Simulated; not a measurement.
# Offsets and T(E) for GaP/AlP, part 2 of 2

Aim: the band alignment of GaP/AlP and what a thin layer of the second crystal passes. The lead is GaP zinc blende(001) and the layer set into it AlP zinc blende(001), on a common net of side 3.896 Å (+0.0 % and +0.0 % against typed lattice constants near PBE's). Layer spacings come from each crystal relaxed along the normal on that net, and the joins take bond lengths estimated from both crystals. The first steps treat the bulk crystals alone.

PBE DFT, plane waves, PAW files (the session's first sound run).

So far, gap on the k-mesh (eV): step 3 (the bulk crystal and its band edges, crystal GaP zinc blende(001)) 1.57; step 5 (band edges, crystal AlP zinc blende(001)) 1.63.

### 8. T(E) of the stack, stack GaP 14 / AlP 8, barrier thickness 11 Å

System of this step: GaP (14) / AlP (8). The cell holds 22 atoms: 11 P, 7 Ga and 4 Al. Cell: a = 3.896 Å, b = 3.896 Å, c = 30.386 Å, α = 86.3°, β = 86.3°, γ = 90.0°. Regions: 0: GaP, 14 atoms (7 P and 7 Ga); 1: AlP, 8 atoms (4 P and 4 Al). The structure's axis is c.

The input, input.yaml:

```yaml
crystal:
  lattice:
    - [3.896, 0.0, 0.0]
    - [0.0, 3.896, 0.0]
    - [1.948, 1.948, 30.261219412]
  atoms:
    - { symbol: P, position: [0.5, 0.0, 0.0] }
    - { symbol: Ga, position: [0.4772783519, 0.4772783519, 0.0454432962] }
    - { symbol: P, position: [-0.0454432962, 0.4545567038, 0.0908865925] }
    - { symbol: Ga, position: [-0.0681649444, -0.0681649444, 0.1363298887] }
    - { symbol: P, position: [0.4091134075, -0.0908865925, 0.1817731849] }
    - { symbol: Ga, position: [0.3863917594, 0.3863917594, 0.2272164812] }
    - { symbol: P, position: [-0.1363298887, 0.3636701113, 0.2726597774] }
    - { symbol: Ga, position: [-0.1590515368, -0.1590515368, 0.3181030737] }
    - { symbol: P, position: [0.3182268151, -0.1817731849, 0.3635463699] }
    - { symbol: Ga, position: [0.2955051669, 0.2955051669, 0.4089896661] }
    - { symbol: P, position: [-0.2272164812, 0.2727835188, 0.4544329624] }
    - { symbol: Ga, position: [-0.2499381293, -0.2499381293, 0.4998762586] }
    - { symbol: P, position: [0.2273402226, -0.2726597774, 0.5453195548] }
    - { symbol: Ga, position: [0.2046185745, 0.2046185745, 0.5907628511] }
    - { symbol: P, position: [-0.3182537635, 0.1817462365, 0.636507527] }
    - { symbol: Al, position: [-0.3409909543, -0.3409909543, 0.6819819086] }
    - { symbol: P, position: [0.1362718548, -0.3637281452, 0.7274562903] }
    - { symbol: Al, position: [0.113534664, 0.113534664, 0.772930672] }
    - { symbol: P, position: [-0.4092025268, 0.0907974732, 0.8184050537] }
    - { symbol: Al, position: [-0.4319397177, -0.4319397177, 0.8638794354] }
    - { symbol: P, position: [0.0453230915, -0.4546769085, 0.909353817] }
    - { symbol: Al, position: [0.0225859006, 0.0225859006, 0.9548281987] }
kpoints:
  mp_grid: { grid: [6, 6, 1] }
scf:
  occupations: { method: fixed }
  max_iter: 120
hamiltonian:
  xc: pbe
output:
  eigenvalues: true
  transmission:
    leads: [[6, 8]]
    kpoints: [[0.0, 0.0]]
    e_range: [-1.5, 3.6]
    de: 0.06
  write_potential: true
  write_density: true
  volumetric_format: npy
```

Command:

```console
> dft run input.yaml --threads 4 --pin off --max-ram 10240MiB --backend cpu --events-out ev --progress --plain --runs-dir out
```

The job ended after 46 s (4 threads of Arm Neoverse V1, shared host; peak memory 1.5 GiB).

At the listed wavevectors the lead's channels close after +0.06 eV and open again at +1.68 eV (grid energies). At +1.88 eV, 0.2 eV over the upper of these grid energies, the mean transmission is 0.50, and at -0.14 eV it is 0.46. In the worse lead the potential repeats within 0.7 meV, which the program lets pass.

### 9. T(E) of the stack, stack GaP 14 / AlP 12, barrier thickness 16.5 Å

System of this step: GaP (14) / AlP (12). The cell holds 26 atoms: 13 P, 7 Ga and 6 Al. Cell: a = 3.896 Å, b = 3.896 Å, c = 35.872 Å, α = 86.9°, β = 86.9°, γ = 90.0°. Regions: 0: GaP, 14 atoms (7 P and 7 Ga); 1: AlP, 12 atoms (6 P and 6 Al). The structure's axis is c.

The input, input.yaml:

```yaml
crystal:
  lattice:
    - [3.896, 0.0, 0.0]
    - [0.0, 3.896, 0.0]
    - [1.948, 1.948, 35.7656603787]
  atoms:
    - { symbol: P, position: [0.5, 0.0, 0.0] }
    - { symbol: Ga, position: [0.4807752808, 0.4807752808, 0.0384494385] }
    - { symbol: P, position: [-0.0384494385, 0.4615505615, 0.0768988769] }
    - { symbol: Ga, position: [-0.0576741577, -0.0576741577, 0.1153483154] }
    - { symbol: P, position: [0.4231011231, -0.0768988769, 0.1537977539] }
    - { symbol: Ga, position: [0.4038764038, 0.4038764038, 0.1922471924] }
    - { symbol: P, position: [-0.1153483154, 0.3846516846, 0.2306966308] }
    - { symbol: Ga, position: [-0.1345730347, -0.1345730347, 0.2691460693] }
[... 14 atom lines left out ...]
    - { symbol: P, position: [-0.4231765266, 0.0768234734, 0.8463530533] }
    - { symbol: Al, position: [-0.4424143965, -0.4424143965, 0.8848287931] }
    - { symbol: P, position: [0.0383477336, -0.4616522664, 0.9233045328] }
    - { symbol: Al, position: [0.0191098637, 0.0191098637, 0.9617802726] }
kpoints:
  mp_grid: { grid: [6, 6, 1] }
scf:
  occupations: { method: fixed }
  max_iter: 120
hamiltonian:
  xc: pbe
output:
  eigenvalues: true
  dos: { projected: true, e_range: [-5, 7], de: 0.05 }
  transmission:
    leads: [[6, 8]]
    kpoints: [[0.0, 0.0]]
    e_range: [-1.5, 3.6]
    de: 0.06
  write_potential: true
  write_density: true
  volumetric_format: npy
checkpoint:
  write: b12.run
  compress: false
  write_wavefunctions: false
```

Elapsed: 68 s, on 4 threads; peak memory 1.9 GiB.

At the listed wavevectors the lead's channels close after +0.06 eV and open again at +1.74 eV (grid energies). At +1.94 eV, 0.2 eV over the upper of these grid energies, the mean transmission is 0.78, and at -0.14 eV it is 0.13. In the worse lead the potential repeats within 0.7 meV, which the program lets pass.

### 10. Comparing the runs

Times are for 4 threads of Arm Neoverse V1, shared host. Results by setting:

```tsv
no.	barrier thickness (Å)	potential step in the lower lead (meV)	time	memory (GiB)
1	2.74	0.4	22 s	0.97
2	8.25	0.6	33 s	1.3
3	11	0.7	46 s	1.5
4	16.5	0.7	68 s	1.9
```

The runs together. Transmission, mean over the listed wavevectors against energy, zero at the highest filled level on the SCF mesh:

```tsv
energy (eV)	2.74	8.25	11	16.5
-1.5000	2.82	2.84	2.97	2.80
-1.2600	2.81	2.84	2.84	2.80
-1.0800	2.80	2.80	2.78	2.96
-1.0200	2.80	2.77	2.78	2.95
-0.7800	2.78	2.47	2.67	2.61
-0.4800	2.71	1.74	1.51	1.55
-0.2400	2.57	1.10	0.656	0.234
0.0000	1.71	0.452	0.223	0.0535
0.2400	0	0	0	0
0.4800	0	0	0	0
0.7200	0	0	0	0
1.0200	0	0	0	0
1.2600	0	0	0	0
1.5000	0	0	0	0
1.7400	1.27	0.729	0.142	0.0106
1.9800	2.09	1.58	1.05	0.948
2.2200	2.30	1.89	1.63	1.63
2.4000	2.36	2.03	1.93	1.94
2.5200	2.38	2.05	1.99	1.90
2.5800	2.38	2.04	1.99	1.87
2.7600	2.30	1.87	1.88	1.79
3.0000	0.869	0.683	0.902	0.857
3.2400	0.986	0.581	0.700	1.000
3.4800	1.000	1.000	1.000	1.000
```

### 11. Band offsets

This step: Band offsets by the line-up of averaged potentials, PBE DFT, plane waves, PAW files.

The middles of both crystals in the thickest stack are taken as bulk-like. The averaged potential there ties each bulk run's band edges to one scale.

The input, align.yaml:

```yaml
offset:
  left: { bulk: { run: GaP.run }, window: [6.193, 11.694], period: 2.7503 }
  right: { bulk: { run: AlP.run }, window: [24.075, 29.576], period: 2.7522 }
  interface: { run: b12.run, axis: 3 }
```

Command:

```console
> dft align-bands align.yaml -- --threads 4 --pin off
```

Elapsed: 0.08 s, on 4 threads.

This step gave:

```yaml
valence_band_offset: -0.4861 eV
conduction_band_offset: -0.4302 eV
line_up_of_the_mean_potentials: 0.2105 eV
climb_of_the_potential_across_the_left_window: 4.41e-4 eV
climb_of_the_potential_across_the_right_window: -3.06e-4 eV
```

The valence offset is -0.49 eV. Inside the windows the averaged potential varies by 6.0e-4 eV at most, within the program's limit of 0.03 eV. By hand: the valence edge lies +3.365 eV from the mean potential in the first crystal and +2.669 eV in the second, and the means differ by +0.210 eV across the join, so the offset is (+2.669) − (+3.365) + (+0.210) = -0.486 eV.

### 12. The alignment as a diagram

This step: Band alignment, PBE DFT, plane waves, PAW files.

No new run: the edges on one scale.

Band alignment, in eV, zero at the valence edge of the left side:

```tsv
	conduction bottom	valence top
GaP (PBE)	1.57	0.00
AlP (PBE)	1.14	-0.49
```

### 13. Relaxation

This step: PBE DFT, plane waves, PAW files.

The stack is relaxed at a fixed cell, since the spacings at the joins were only estimated. The total length stays as laid. The atoms in the middle of the lead are held.

Edit input.yaml of step 9 so:

```diff
@@ -39,16 +39,7 @@
   xc: pbe
+relax:
+  f_tol: 0.03
+  max_steps: 40
+  constraints: [{ sites: [2, 3, 4, 5, 6, 7, 8, 9, 10, 11] }]
 output:
-  eigenvalues: true
-  dos: { projected: true, e_range: [-5, 7], de: 0.05 }
-  transmission:
-    leads: [[6, 8]]
-    kpoints: [[0.0, 0.0]]
-    e_range: [-1.5, 3.6]
-    de: 0.06
-  write_potential: true
-  write_density: true
-  volumetric_format: npy
-checkpoint:
-  write: b12.run
-  compress: false
-  write_wavefunctions: false
+  forces: true
```

Command:

```console
> dft run input.yaml --threads 4 --pin off --max-ram 10240MiB --backend cpu --events-out ev --progress --plain --runs-dir out
```

Run time: 56 s. Hardware: 4 threads; peak memory 1.8 GiB.

Step by step:

```tsv
step	energy less that of the first step (eV)	largest force component (eV/Å)
1	0.0000	0.0437
2	-0.0004	0.0042
```

Numbers from this step:

```
free energy  : -39543.5186 eV
Fermi energy : 5.932 eV
```

The largest force component on a free atom ends at 0.0042 eV/Å.

### 14. T(E) with relaxed joins, stack GaP 14 / AlP 12, barrier thickness 16.5 Å

This step: PBE DFT, plane waves, PAW files; ballistic transmission by layer matching, the first crystal as both leads.

T(E) again on the relaxed positions.

The input, input.yaml:

```yaml
crystal:
  lattice:
    - [3.896, 0.0, 0.0]
    - [0.0, 3.896, 0.0]
    - [1.948, 1.948, 35.7656603787]
  atoms:
    - { symbol: P, position: [0.50008412, 8.39632e-05, -0.0001647045] }
    - { symbol: Ga, position: [0.4807777044, 0.4807788893, 0.0384450557] }
    - { symbol: P, position: [-0.0384494384, 0.4615505616, 0.0768988769] }
    - { symbol: Ga, position: [-0.0576741577, -0.0576741577, 0.1153483154] }
    - { symbol: P, position: [0.423101123, -0.076898877, 0.1537977539] }
    - { symbol: Ga, position: [0.4038764038, 0.4038764038, 0.1922471924] }
    - { symbol: P, position: [-0.1153483154, 0.3846516846, 0.2306966308] }
    - { symbol: Ga, position: [-0.1345730346, -0.1345730346, 0.2691460693] }
[... 14 atom lines left out ...]
    - { symbol: P, position: [-0.4230741127, 0.0769275848, 0.8461485559] }
    - { symbol: Al, position: [-0.44231013, -0.4423095344, 0.8846221123] }
    - { symbol: P, position: [0.0384569075, -0.46154091, 0.9230869839] }
    - { symbol: Al, position: [0.0192331679, 0.0192332111, 0.961537467] }
kpoints:
  mp_grid: { grid: [6, 6, 1] }
scf:
  occupations: { method: fixed }
  max_iter: 120
hamiltonian:
  xc: pbe
output:
  eigenvalues: true
  dos: null
  transmission:
    leads: [[6, 8]]
    kpoints: [[0.0, 0.0]]
    e_range: [-1.5, 3.6]
    de: 0.06
  write_potential: true
  write_density: true
  volumetric_format: npy
checkpoint:
  write: relaxed.run
  compress: false
  write_wavefunctions: false
```

Run time: 65 s. Hardware: 4 threads; peak memory 1.9 GiB.

This step gave:

```yaml
free_energy: -39543.5187 eV
gap_on_the_k_mesh: 1.343 eV
potential_step_in_the_lower_lead: 0.6 meV
```

One spin. The transmission, mean over the listed wavevectors by energy, zero at the highest filled level on the SCF mesh:

```tsv
energy (eV)	transmission, mean over the listed wavevectors
-1.50	2.81
-1.32	2.76
-1.14	2.92
-1.08	2.96
-0.96	2.89
-0.78	2.62
-0.60	2.59
-0.42	0.943
-0.24	0.239
-0.12	0.121
0.00	0.0543
0.06	0.0265
0.24	0
0.42	0
0.60	0
0.78	0
0.96	0
1.14	0
1.32	0
1.50	0
1.68	0
1.86	0.881
2.04	0.985
2.22	1.62
2.34	1.94
2.40	1.94
2.52	1.91
2.70	1.83
2.88	1.70
3.06	0.997
3.24	1.000
3.42	1.000
3.60	2.50
```

At the listed wavevectors the lead's channels close after +0.06 eV and open again at +1.74 eV (grid energies). At +1.94 eV, 0.2 eV over the upper of these grid energies, the mean transmission is 0.78, and at -0.14 eV it is 0.14. In the worse lead the potential repeats within 0.6 meV, which the program lets pass.

### 15. Band offsets on the relaxed joins

This step: Band offsets by the line-up of averaged potentials, PBE DFT, plane waves, PAW files.

The spacings at the joins set the interface dipole, so the alignment is repeated on the relaxed stack.

The input, align.yaml:

```yaml
offset:
  left: { bulk: { run: GaP.run }, window: [6.193, 11.694], period: 2.7503 }
  right: { bulk: { run: AlP.run }, window: [24.075, 29.576], period: 2.7522 }
  interface: { run: relaxed.run, axis: 3 }
```

Command:

```console
> dft align-bands align.yaml -- --threads 4 --pin off
```

Elapsed: 0.08 s, on 4 threads.

Numbers from this step:

- valence-band offset: -0.4821 eV
- conduction-band offset: -0.4262 eV
- line-up of the mean potentials: 0.2145 eV
- climb of the potential across the left window: 2.28e-4 eV
- climb of the potential across the right window: -0.002600 eV

The valence offset is -0.48 eV. Inside the windows the averaged potential varies by 0.0026 eV at most, within the program's limit of 0.03 eV. By hand: the valence edge lies +3.365 eV from the mean potential in the first crystal and +2.669 eV in the second, and the means differ by +0.214 eV across the join, so the offset is (+2.669) − (+3.365) + (+0.214) = -0.482 eV.

### 16. A repeat with changed settings

This step: PBE DFT, plane waves, PAW files; ballistic transmission by layer matching, the first crystal as both leads; changed: output.transmission.de = 0.2, output.transmission.e_range = [-2, 2].

System of this step: GaP (14) / AlP (2). The cell holds 16 atoms: 8 P, 7 Ga and 1 Al. Cell: a = 3.896 Å, b = 3.896 Å, c = 22.005 Å, α = 90.0°, β = 90.0°, γ = 90.0°. Regions: 0: GaP, 14 atoms (7 P and 7 Ga); 1: AlP, 2 atoms (1 P and 1 Al). The structure's axis is c.

This run repeats an earlier one, its twin (the barrier run, GaP 14 / AlP 2), with two settings changed (output.transmission.e_range, output.transmission.de; files written aside). The setting was drawn as a possible misstep, on purpose. Where the input is shown as a difference, that is against the step before, not the twin.

The input, input.yaml:

```yaml
crystal:
  lattice:
    - [3.896, 0.0, 0.0]
    - [0.0, 3.896, 0.0]
    - [0.0, 0.0, 22.004557962]
  atoms:
    - { symbol: P, position: [0.5, 0.0, 0.0] }
    - { symbol: Ga, position: [0.5, 0.5, 0.0624947595] }
    - { symbol: P, position: [0.0, 0.5, 0.124989519] }
    - { symbol: Ga, position: [0.0, 0.0, 0.1874842786] }
    - { symbol: P, position: [0.5, 0.0, 0.2499790381] }
    - { symbol: Ga, position: [0.5, 0.5, 0.3124737976] }
    - { symbol: P, position: [0.0, 0.5, 0.3749685571] }
    - { symbol: Ga, position: [0.0, 0.0, 0.4374633167] }
    - { symbol: P, position: [0.5, 0.0, 0.4999580762] }
    - { symbol: Ga, position: [0.5, 0.5, 0.5624528357] }
    - { symbol: P, position: [0.0, 0.5, 0.6249475952] }
    - { symbol: Ga, position: [0.0, 0.0, 0.6874423547] }
    - { symbol: P, position: [0.5, 0.0, 0.7499371143] }
    - { symbol: Ga, position: [0.5, 0.5, 0.8124318738] }
    - { symbol: P, position: [0.0, 0.5, 0.8753410981] }
    - { symbol: Al, position: [0.0, 0.0, 0.9378786072] }
kpoints:
  mp_grid: { grid: [6, 6, 1] }
scf:
  occupations: { method: fixed }
  max_iter: 120
hamiltonian:
  xc: pbe
output:
  eigenvalues: true
  transmission: { leads: [[6, 8]], kpoints: [[0.0, 0.0]], e_range: [-2, 2], de: 0.2 }
  write_potential: true
  write_density: true
  volumetric_format: npy
```

Command:

```console
> dft run input.yaml --threads 4 --pin off --max-ram 10240MiB --backend cpu --events-out ev --progress --plain --runs-dir out
```

Wall time 19 s (4 threads); peak memory 0.97 GiB; 74 s of CPU time.

This number moved little. The mean transmission between -1.50 and +1.98 eV (each run's own grid, so a coarse step samples sharp features differently) is 1.35 against 1.33 in the twin: a change of +1 %.

### 17. Summary of results

* valence-band offset (barrier less lead): -0.486 eV
* conduction-band offset (barrier less lead): -0.430 eV
* valence-band offset, relaxed joins: -0.482 eV
* conduction-band offset, relaxed joins: -0.426 eV

In words: On joins as laid the valence offset is -0.49 eV and the conduction offset -0.43 eV. The gaps are staggered (type II): the layer blocks holes and collects electrons. Relaxing the joins leaves the cell's gap unchanged within 5 meV. The offsets join the lowest edges, whatever their valley, so carriers of one wavevector can meet a higher barrier. On relaxed joins the offsets are -0.48 and -0.43 eV, of the same type. A semilocal functional narrows gaps, and that error enters the offsets. The transmission is the mean over the listed wavevectors alone, without spin-orbit coupling.

[Logs are printed without paths, hosts, clocks, repeated set-up lines and the standing remarks that a program may print on its own settings, such as how far it seeks lower states.]

[Hosts, paths, dates, database ids (printed as entryN), source tags and the programs' standing remarks are cut or masked in the printed files.]
